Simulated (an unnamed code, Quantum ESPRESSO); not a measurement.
## AlPt in the L11 ordering: electron–phonon coupling with Quantum ESPRESSO

Wanted: phonons, linewidths and couplings of AlPt in the L11 ordering from a second program. The first relaxation steps of the session are not shown, so no cell shown is the starting entry, unless a step says so.

Program: the unnamed code and Quantum ESPRESSO 7.5. Level of theory: DFT PBEsol, scalar-relativistic, plane waves, PAW, in the first sound run; inputs show where later runs differ. Results are calculated unless marked as measured.

Report form: the programs' logs are mostly left out.

The structure was built from a prototype and need not be the compound's stable phase.

**1. The cell after earlier relaxation steps**

The structure is trigonal, space group R-3m (No. 166). The conventional cell has a = 2.893 Å, b = 2.893 Å, c = 12.140 Å, α = 90.00°, β = 90.00°, γ = 120.00°. Al has 6 Pt at 2.62 Å and 6 Al at 2.89 Å nearest. Nearest to Pt lie 6 Al at 2.62 Å and 6 Pt at 2.89 Å. Farther neighbours are not listed.

**2. Tight relaxation**

Residual forces and stress shift phonon frequencies, so the cell is relaxed again, with tight thresholds and the mesh and smearing of this input. Earlier relaxation steps are not shown.

File input.yaml:

```yaml
crystal:
  lattice:
    - [3.7000806348, 1.6545787582, 1.6545787582]
    - [1.6545787582, 3.7000806348, 1.6545787582]
    - [1.6545787582, 1.6545787582, 3.7000806348]
  atoms:
    - { symbol: Al, position: [0.0, 0.0, 0.0] }
    - { symbol: Pt, position: [0.5, 0.5, 0.5] }
kpoints:
  mp_grid: { grid: [12, 12, 12] }
hamiltonian:
  xc: pbesol
scf:
  occupations: { method: methfessel_paxton, width: 0.2 }
output:
  forces: true
  stress: true
  eigenvalues: true
relax:
  adjacent_minimum: "off"
  f_tol: 0.001
  max_steps: 60
  cell: { stress_tol: 0.01 }
```

The run is started by

```console
$ dft run input.yaml --threads 4 --pin off --max-ram 8192MiB --backend cpu --events-out ev --progress --plain --runs-dir out
```

It took 3.2 s on 4 threads of Arm Neoverse V1, shared host; peak memory 0.38 GiB; 11 s of CPU time.

Little changed from the start: no atom moved by 0.005 Å and no cell edge by 0.1 %.

This step gave:

```
pressure          : 0.004255 GPa
volume per atom   : 14.66 Å³
metallic on mesh  : yes
gap on the k-mesh : 0 eV
```

The largest force is now zero by symmetry and the largest stress component 0.0046 GPa.

**3. Ground state with pw.x**

ph.x needs a tightly converged ground state on the same k mesh; the cell is that of the step before.

This step: DFT PBEsol, scalar-relativistic, plane waves, GBRV ultrasoft pseudopotentials (Quantum ESPRESSO 7.5).

File pw.in:

```
 &control
    calculation='scf',
    prefix='x',
    outdir='./tmp',
    pseudo_dir='./pseudo',
    tprnfor=.true.,
    tstress=.true.,
 /
 &system
    ibrav=0,
    nat=2,
    ntyp=2,
    ecutwfc=45.0,
    ecutrho=360.0,
    occupations='smearing',
    smearing='gaussian',
    degauss=0.01469973,
    nbnd=19,
 /
 &electrons
    conv_thr=1.0d-11,
    mixing_beta=0.5,
 /
ATOMIC_SPECIES
 Al     26.9815  Al.upf
 Pt    195.0840  Pt.upf
CELL_PARAMETERS angstrom
     3.700080635    1.654578758    1.654578758
     1.654578758    3.700080635    1.654578758
     1.654578758    1.654578758    3.700080635
ATOMIC_POSITIONS crystal
 Al     0.000000000   0.000000000   0.000000000
 Pt     0.500000000   0.500000000   0.500000000
K_POINTS automatic
 8 8 8 0 0 0
```

The run is started by

```console
$ OMP_NUM_THREADS=1 mpirun -n 4 pw.x -nk 4 -in pw.in > pw.x.log
```

Numbers from this step:

```
pressure : -0.6760 GPa
```

With these potentials, mesh and smearing the cell is at -0.68 GPa.

**4. Phonons and couplings with ph.x: Gaussian smearing of 0.2 eV**

ph.x gives each mode's frequency and linewidth; λ of a mode follows from Gaussian double-delta sums over the k mesh, here at four widths.

File ph.in:

```
phonons and couplings
 &inputph
    prefix='x',
    outdir='./tmp',
    tr2_ph=1.0d-15,
    fildyn='x.dyn',
    fildvscf='dvscf',
    ldisp=.true.,
    nq1=2,
    nq2=2,
    nq3=2,
    electron_phonon='simple',
    el_ph_ngauss=0,
    el_ph_sigma=0.00734986,
    el_ph_nsigma=4,
    alpha_mix(1)=0.5,
    amass(1)=26.9815,
    amass(2)=195.084,
 /
```

The run is started by

```console
$ OMP_NUM_THREADS=1 mpirun -n 4 ph.x -nk 4 -in ph.in > ph.x.log
```

Numbers from this step:

```yaml
highest_frequency_solved_or_plainly_interpolated: 379.9 cm⁻¹
omega_log_against_width: 15.49, 15.02, 13.99, 13.83 meV, at widths 0.1 to 0.4 eV
```

As ph.x prints them, no sum rule imposed; at the zone centre the sum is no linewidth. Double-delta sums:

```
  q1    q2    q3  star  mode  omega (meV)  lambda_q, sigma 0.1 eV  lambda_q, sigma 0.2 eV  lambda_q, sigma 0.3 eV  lambda_q, sigma 0.4 eV  half width at sigma 0.2 (meV)
   0     0     0     1     1        -0.95                       0                       0                       0                       0                              0
   0     0     0     1     2        -0.95                       0                       0                       0                       0                              0
   0     0     0     1     3       -0.639                       0                       0                       0                       0                              0
   0     0     0     1     4        20.33                       0                 2.00e-4                  0.0042                  0.0096                        8.27e-5
   0     0     0     1     5        20.33                       0                 2.00e-4                  0.0042                  0.0096                        8.27e-5
   0     0     0     1     6        39.04                       0                       0                 3.00e-4                 7.00e-4                              0
   0     0  -0.5     3     1        10.34                  0.0136                  0.1043                  0.1124                  0.1035                       0.008354
   0     0  -0.5     3     2        11.37                  0.0412                  0.0966                  0.0899                    0.09                       0.009347
   0     0  -0.5     3     3        20.56                  0.0068                  0.0129                  0.0101                  0.0094                       0.004053
   0     0  -0.5     3     4        27.78                  0.0094                  0.0223                  0.0221                  0.0192                        0.01286
   0     0  -0.5     3     5        39.45                  0.0338                  0.1559                  0.1424                  0.1178                         0.1816
   0     0  -0.5     3     6        40.53                  0.0127                  0.0361                  0.0317                  0.0282                        0.04433
   0  -0.5  -0.5     3     1        10.63                  0.0028                  0.1215                  0.1401                  0.1166                        0.01026
   0  -0.5  -0.5     3     2        10.69                  0.0858                  0.0703                  0.0548                  0.0474                       0.005997
   0  -0.5  -0.5     3     3        17.84                 2.00e-4                  0.0115                  0.0256                  0.0301                        0.00273
   0  -0.5  -0.5     3     4        26.47                 2.00e-4                  0.0039                  0.0054                  0.0052                       0.002068
   0  -0.5  -0.5     3     5        37.01                 1.00e-4                  0.0035                  0.0088                  0.0115                       0.003557
   0  -0.5  -0.5     3     6        40.69                       0                 1.00e-4                 3.00e-4                  0.0011                        8.27e-5
-0.5  -0.5  -0.5     1     1        7.387                 8.00e-4                  0.1702                  0.2806                  0.2852                       0.006948
-0.5  -0.5  -0.5     1     2        7.387                 8.00e-4                  0.1702                  0.2806                  0.2852                       0.006948
-0.5  -0.5  -0.5     1     3        14.88                       0                  0.0018                  0.0092                  0.0159                        2.89e-4
-0.5  -0.5  -0.5     1     4         22.2                       0                 5.00e-4                  0.0014                   0.002                        2.07e-4
-0.5  -0.5  -0.5     1     5         22.2                       0                 5.00e-4                  0.0014                   0.002                        2.07e-4
-0.5  -0.5  -0.5     1     6         47.1                       0                  0.0017                  0.0133                  0.0345                       0.002812
```

Mean over the q mesh without its centre; few wavevectors enter, so none of the widths can be taken as converged. Coupling constant λ, lambda against Gaussian width:

```
Gaussian width (eV)  coupling constant λ, lambda
              0.100                       0.0888
              0.200                        0.323
              0.300                        0.360
              0.400                        0.338
```

λ runs from 0.0888 at 0.1 eV to 0.338 at 0.4 eV.

**5. Second program, ground state**

pw.in, as its differences from that of step 3:

```diff
@@ -12,4 +12,4 @@
     ntyp=2,
-    ecutwfc=45.0,
-    ecutrho=360.0,
+    ecutwfc=25.0,
+    ecutrho=200.0,
     occupations='smearing',
```

The run is started by

```console
$ OMP_NUM_THREADS=1 mpirun -n 4 pw.x -nk 4 -in pw.in > pw.x.log
```

Numbers from this step:

* pressure: -31.36 GPa

With these potentials, mesh and smearing the cell is at -31 GPa; at this low cutoff most of that is Pulay stress.

**6. Second program, linear response: Gaussian smearing of 0.2 eV**

ph.in is that of step 4.

The run is started by

```console
$ OMP_NUM_THREADS=1 mpirun -n 4 ph.x -nk 4 -in ph.in > ph.x.log
```

Numbers from this step:

```
highest frequency, solved or plainly interpolated : 379.5 cm⁻¹
omega log against width                           : 13.72, 13.76, 12.93, 12.82 meV, at widths 0.1 to 0.4 eV
```

As ph.x prints them, no sum rule imposed; at the zone centre the sum is no linewidth. Double-delta sums:

```
  q1    q2    q3  star  mode  omega (meV)  lambda_q, sigma 0.1 eV  lambda_q, sigma 0.2 eV  lambda_q, sigma 0.3 eV  lambda_q, sigma 0.4 eV  half width at sigma 0.2 (meV)
   0     0     0     1     1       -1.198                       0                       0                       0                       0                              0
   0     0     0     1     2       -1.198                       0                       0                       0                       0                              0
   0     0     0     1     3       -1.037                       0                       0                       0                       0                              0
   0     0     0     1     4        20.33                       0                 2.00e-4                  0.0042                  0.0097                        8.27e-5
   0     0     0     1     5        20.33                       0                 2.00e-4                  0.0042                  0.0097                        8.27e-5
   0     0     0     1     6        39.04                       0                       0                 3.00e-4                 8.00e-4                              0
   0     0  -0.5     3     1        9.235                  0.0158                  0.1283                  0.1403                  0.1294                       0.008189
   0     0  -0.5     3     2        10.94                  0.0396                  0.1023                   0.097                  0.0976                       0.009181
   0     0  -0.5     3     3        19.61                  0.0068                  0.0142                  0.0111                  0.0102                       0.004094
   0     0  -0.5     3     4        27.78                  0.0082                   0.022                   0.022                   0.019                        0.01274
   0     0  -0.5     3     5        39.47                  0.0294                  0.1501                  0.1396                   0.116                         0.1752
   0     0  -0.5     3     6        40.54                  0.0114                  0.0358                  0.0319                  0.0284                        0.04417
   0  -0.5  -0.5     3     1        9.698                  0.1002                  0.0861                  0.0677                  0.0585                       0.006079
   0  -0.5  -0.5     3     2        10.09                  0.0054                  0.1467                  0.1579                  0.1292                        0.01121
   0  -0.5  -0.5     3     3        16.89                 4.00e-4                  0.0138                  0.0278                  0.0324                       0.002936
   0  -0.5  -0.5     3     4        26.44                 2.00e-4                   0.004                  0.0054                  0.0052                       0.002109
   0  -0.5  -0.5     3     5        36.94                 1.00e-4                  0.0036                  0.0087                  0.0114                       0.003722
   0  -0.5  -0.5     3     6        40.66                       0                 1.00e-4                 3.00e-4                  0.0011                        8.27e-5
-0.5  -0.5  -0.5     1     1        7.102                 6.00e-4                  0.1756                  0.2982                  0.3044                       0.006658
-0.5  -0.5  -0.5     1     2        7.102                 6.00e-4                  0.1756                  0.2982                  0.3044                       0.006658
-0.5  -0.5  -0.5     1     3        14.26                       0                  0.0018                  0.0098                   0.017                        2.89e-4
-0.5  -0.5  -0.5     1     4         22.2                       0                 5.00e-4                  0.0014                   0.002                        2.07e-4
-0.5  -0.5  -0.5     1     5         22.2                       0                 5.00e-4                  0.0014                   0.002                        2.07e-4
-0.5  -0.5  -0.5     1     6        47.05                       0                  0.0018                  0.0143                   0.036                       0.002936
```

Mean over the q mesh without its centre; few wavevectors enter, so none of the widths can be taken as converged. Coupling constant λ, lambda against Gaussian width:

```
Gaussian width (eV)  coupling constant λ, lambda
              0.100                       0.0934
              0.200                        0.354
              0.300                        0.393
              0.400                        0.369
```

λ runs from 0.0934 at 0.1 eV to 0.369 at 0.4 eV.

(Continued in part 2 of 2.)

[Logs are printed without paths, hosts, clocks, repeated set-up lines and the standing remarks that a program may print on its own settings, such as how far it seeks lower states.]

[Hosts, paths, dates, database ids (printed as entryN), source tags and the programs' standing remarks are cut or masked in the printed files.]
